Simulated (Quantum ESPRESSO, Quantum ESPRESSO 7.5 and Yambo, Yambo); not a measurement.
## Quasiparticle gap of Ti2CO2 (MXene monolayer) in Yambo

Wanted: ground state, empty states, screening and self-energy for Ti2CO2 (MXene monolayer).

Method: PBE and many-body steps on it, plane waves, in Quantum ESPRESSO 7.5 and Yambo 5.3.0.

Most raw output is cut from this account.

### 1. The starting structure

The cell holds 5 atoms: 1 C, 2 Ti and 2 O. Its edges and angles: a = 3.029 Å, b = 3.029 Å, c = 18.000 Å, α = 90.0°, β = 90.0°, γ = 120.0°. Vacuum lies along c.

The structure was relaxed with PBE. The runs that relaxed it are not among those shown.

### 2. Ground state

This step: Quantum ESPRESSO 7.5; DFT, PBE, plane waves, norm-conserving pseudopotentials.

The ground-state density comes first.

pw.in

```
&control
  calculation = 'scf'
  prefix = 'x'
  outdir = 'o'
  pseudo_dir = 'pseudo'
/
&system
  ibrav = 0
  nat = 5
  ntyp = 3
  ecutwfc = 76.0
  nbnd = 26
  force_symmorphic = .true.
/
&electrons
  conv_thr = 1e-10
  electron_maxstep = 80
  mixing_beta = 0.5
/
ATOMIC_SPECIES
  C 12.011 C.upf
  Ti 47.867 Ti.upf
  O 15.999 O.upf
CELL_PARAMETERS angstrom
  3.0291319339 0.0000000000 0.0000000000
  -1.5145659670 2.6233052061 0.0000000000
  0.0000000000 0.0000000000 18.0000000000
ATOMIC_POSITIONS crystal
  C 0.0000000000 0.0000000000 0.5000000000
  Ti 0.3333333333 0.6666666667 0.5725987547
  Ti 0.6666666667 0.3333333333 0.4274012453
  O 0.6666666667 0.3333333333 0.6228029922
  O 0.3333333333 0.6666666667 0.3771970078
K_POINTS automatic
  12 12 1 0 0 0
```

Run with:

```console
> OMP_NUM_THREADS=1 mpirun -n 8 pw.x -nk 8 -in pw.in > pw.out
```

Run time: 20 s. Hardware: 8 MPI ranks of Arm Neoverse V2, shared host; peak memory 0.94 GiB.

This step gave:

* total energy: -4300.1355 eV
* gap: 0.3448 eV
* k of the valence top: 0, 0, 0
* k of the conduction bottom: 0, -0.5, 0
* least direct gap: 0.6500 eV

The gap is indirect, with the least direct gap 0.31 eV higher.

### 3. Bands along the symmetry lines

The cheap functional maps the bands first; the places of the edges decide which points the dearer methods must see.

Edit pw.in of step 2 so:

```diff
@@ -1,3 +1,3 @@
 &control
-  calculation = 'scf'
+  calculation = 'bands'
   prefix = 'x'
@@ -15,5 +15,6 @@
 &electrons
-  conv_thr = 1e-10
+  conv_thr = 1e-9
   electron_maxstep = 80
-  mixing_beta = 0.5
+  diago_full_acc = .true.
+  diago_thr_init = 5e-6
 /
@@ -33,3 +34,28 @@
   O 0.3333333333 0.6666666667 0.3771970078
-K_POINTS automatic
-  12 12 1 0 0 0
+K_POINTS crystal
+  25
+  0.00000000 0.00000000 0.00000000 1
+  0.06250000 0.00000000 0.00000000 1
+  0.12500000 0.00000000 0.00000000 1
+  0.18750000 0.00000000 0.00000000 1
+  0.25000000 0.00000000 0.00000000 1
+  0.31250000 0.00000000 0.00000000 1
+  0.37500000 0.00000000 0.00000000 1
+  0.43750000 0.00000000 0.00000000 1
+  0.50000000 0.00000000 0.00000000 1
+  0.47916667 0.04166667 0.00000000 1
+  0.45833333 0.08333333 0.00000000 1
+  0.43750000 0.12500000 0.00000000 1
+  0.41666666 0.16666666 0.00000000 1
+  0.39583333 0.20833333 0.00000000 1
+  0.37500000 0.25000000 0.00000000 1
+  0.35416666 0.29166666 0.00000000 1
+  0.33333333 0.33333333 0.00000000 1
+  0.29166666 0.29166666 0.00000000 1
+  0.25000000 0.25000000 0.00000000 1
+  0.20833333 0.20833333 0.00000000 1
+  0.16666666 0.16666666 0.00000000 1
+  0.12500000 0.12500000 0.00000000 1
+  0.08333333 0.08333333 0.00000000 1
+  0.04166667 0.04166667 0.00000000 1
+  0.00000000 0.00000000 0.00000000 1
```

Run time: 4.5 s. Hardware: 8 MPI ranks; peak memory 0.76 GiB; 36 s of CPU time.

Numbers from this step:

* gap: 0.3448 eV
* k of the valence top: 0, 0, 0
* k of the conduction bottom: 0.5, 0, 0
* least direct gap: 0.6499 eV

The gap is 0.345 eV, as in the run before at this level.

The electronic bands at the labelled points (eV, zero at the top of the highest filled band):

```tsv
point	band 17	band 18	band 19	band 20	band 21	band 22	band 23	band 24
Γ	-4.48	-1.13	0.00	0.00	0.65	0.65	1.46	1.46
halfway	-3.93	-2.82	-1.41	-1.38	0.60	1.46	1.79	2.36
M	-4.06	-3.51	-1.87	-1.53	0.34	1.59	2.18	2.19
halfway	-4.13	-3.36	-2.45	-2.16	0.88	1.59	1.85	2.32
K	-4.10	-3.12	-2.81	-2.81	1.15	1.57	1.57	2.37
halfway	-3.93	-2.83	-2.11	-1.55	0.78	1.65	1.88	2.19
Γ	-4.48	-1.13	0.00	0.00	0.65	0.65	1.46	1.46
```

### 4. Empty states on the mesh, 6×6×1 mesh, 60 bands

The sums over transitions need many empty states on a uniform mesh; this step solves for them.

pw.in

```
&control
  calculation = 'nscf'
  prefix = 'x'
  outdir = 'o'
  pseudo_dir = 'pseudo'
/
&system
  ibrav = 0
  nat = 5
  ntyp = 3
  ecutwfc = 76.0
  nbnd = 60
  force_symmorphic = .true.
/
&electrons
  conv_thr = 1e-9
  electron_maxstep = 80
  diago_full_acc = .true.
  diago_thr_init = 5e-6
/
ATOMIC_SPECIES
  C 12.011 C.upf
  Ti 47.867 Ti.upf
  O 15.999 O.upf
CELL_PARAMETERS angstrom
  3.0291319339 0.0000000000 0.0000000000
  -1.5145659670 2.6233052061 0.0000000000
  0.0000000000 0.0000000000 18.0000000000
ATOMIC_POSITIONS crystal
  C 0.0000000000 0.0000000000 0.5000000000
  Ti 0.3333333333 0.6666666667 0.5725987547
  Ti 0.6666666667 0.3333333333 0.4274012453
  O 0.6666666667 0.3333333333 0.6228029922
  O 0.3333333333 0.6666666667 0.3771970078
K_POINTS automatic
  6 6 1 0 0 0
```

Run with:

```console
> OMP_NUM_THREADS=1 mpirun -n 8 pw.x -nk 4 -in pw.in > pw.out
```

Run time: 3.7 s. Hardware: 8 MPI ranks; peak memory 0.64 GiB.

This step gave:

```
gap                                                           : 0.3448 eV
k of the valence top                                          : 0, 0, 0
k of the conduction bottom                                    : 0, -0.5, 0
least direct gap                                              : 0.6499 eV
k points computed                                             : 7
lowest point of the top converged band, above the valence top : 22.23 eV
```

On this mesh the gap is 0.345 eV.

### 5. Conversion and set-up

This step: Yambo 5.3.0; conversion and set-up on PBE, plane waves, norm-conserving pseudopotentials.

The states are converted to the many-body program's format and the q mesh is built.

Run with:

```console
> (cd o/x.save; p2y > p2y.log; mv SAVE ../..); yambo > setup.log
```

### 6. Screening and self-energy, 6×6×1 mesh, 60 bands, screening to 88.4 eV

G0W0 replaces the xc potential by the self-energy, built once from these orbitals. Only a window of levels is corrected, while the sums run over the empty bands that the input names.

This step: G0W0 on PBE, plane waves, norm-conserving pseudopotentials.

gw1.in

```
HF_and_locXC
gw0
dyson
ppa
em1d
rim_cut
rim_w
RandQpts= 3000000
RandGvec= 100 RL
CUTGeo= "slab z"
RandGvecW= 9 RL
EXXRLvcs= 76 Ry
VXCRLvcs= 304 Ry
Chimod= "HARTREE"
% BndsRnXp
 1 | 60 |
%
NGsBlkXp= 6.5 Ry
% LongDrXp
 1 | 1 | 0 |
%
% GbndRnge
 1 | 60 |
%
DysSolver= "n"
ExtendOut
PPAPntXp= 27.21138 eV
% QPkrange
 1 | 1 | 19 | 22 |
 4 | 4 | 19 | 22 |
%
```

Run with:

```console
> OMP_NUM_THREADS=2 mpirun -n 4 yambo -F gw1.in -J gw1 -C gw1 > gw1.log
```

This step gave:

```
G0W0 gap on the points computed              : 0.8638 eV
starting gap on the mesh                     : 0.3448 eV
k of the valence top                         : 0, 0, 0
k of the conduction bottom                   : 0, -0.5, 0
least direct G0W0 gap on the computed points : 1.357 eV
Z at the valence top                         : 0.6576
Z at the conduction bottom                   : 0.6414
```

The gap on the mesh goes from 0.34 eV to 0.86 eV, a correction of +0.52 eV.

Limits: finite bands, cutoff and mesh. v1 is the top filled band, c1 the lowest empty one. The levels before and after the correction (eV, zero at the valence-band top of each column):

```tsv
	conduction bottom	valence top
Kohn-Sham	0.34	0.00
G0W0	0.86	0.00
```

```tsv
	level	energy (eV)
Kohn-Sham	Γ v2-v1	0.000
Kohn-Sham	Γ c1-c2	0.650
Kohn-Sham	(0 -0.5 0) v2	-1.869
Kohn-Sham	(0 -0.5 0) v1	-1.533
Kohn-Sham	(0 -0.5 0) c1	0.345
Kohn-Sham	(0 -0.5 0) c2	1.591
G0W0	Γ v2-v1	0.000
G0W0	Γ c1-c2	1.357
G0W0	(0 -0.5 0) v2	-2.142
G0W0	(0 -0.5 0) v1	-1.676
G0W0	(0 -0.5 0) c1	0.864
G0W0	(0 -0.5 0) c2	2.334
```

### 7. Where the time went

Times are wall times on the hardware named with each run, good to a factor of about two.

```tsv
step	time	memory (GiB)
ground state	20 s	0.94
bands along the symmetry lines	4.5 s	0.76
empty states on the mesh	3.7 s	0.64
```

### 8. Results

```
PBE gap              : 0.34 eV, indirect
G0W0 gap on the mesh : 0.86 eV
GW settings          : 6×6×1 mesh, 60 bands, screening to 88.4 eV, Godby-Needs plasmon pole
known limits         : not at the basis limit
```

What this shows: G0W0 moves the gap on the mesh from 0.34 eV to 0.86 eV (+0.52 eV), with Z of 0.66 and 0.64 at the edges. Only 2 of the mesh's irreducible points were corrected, so a valley elsewhere could overtake. The dearest step here is «screening and self-energy». Bands and cutoff are finite, so the gap is not at the basis limit. The miss can reach some tenths of an eV and take either sign; the mesh is an error of its own. In the G0W0 run levels were corrected at 2 k points alone, so a gap called «on the mesh» is the least over those, and an edge elsewhere would be missed.

[Paths, hosts, dates, memory and timing lines, banners, echoed tables and standing remarks are left out of the program output.]

[Logs are printed without paths, hosts, clocks, repeated set-up lines and the standing remarks that a program may print on its own settings, such as how far it seeks lower states.]

[Runs of the session that timed out or met a known fault of the program may be left out.]

[Hosts, paths, dates, database ids (printed as entryN), source tags and the programs' standing remarks are cut or masked in the printed files.]
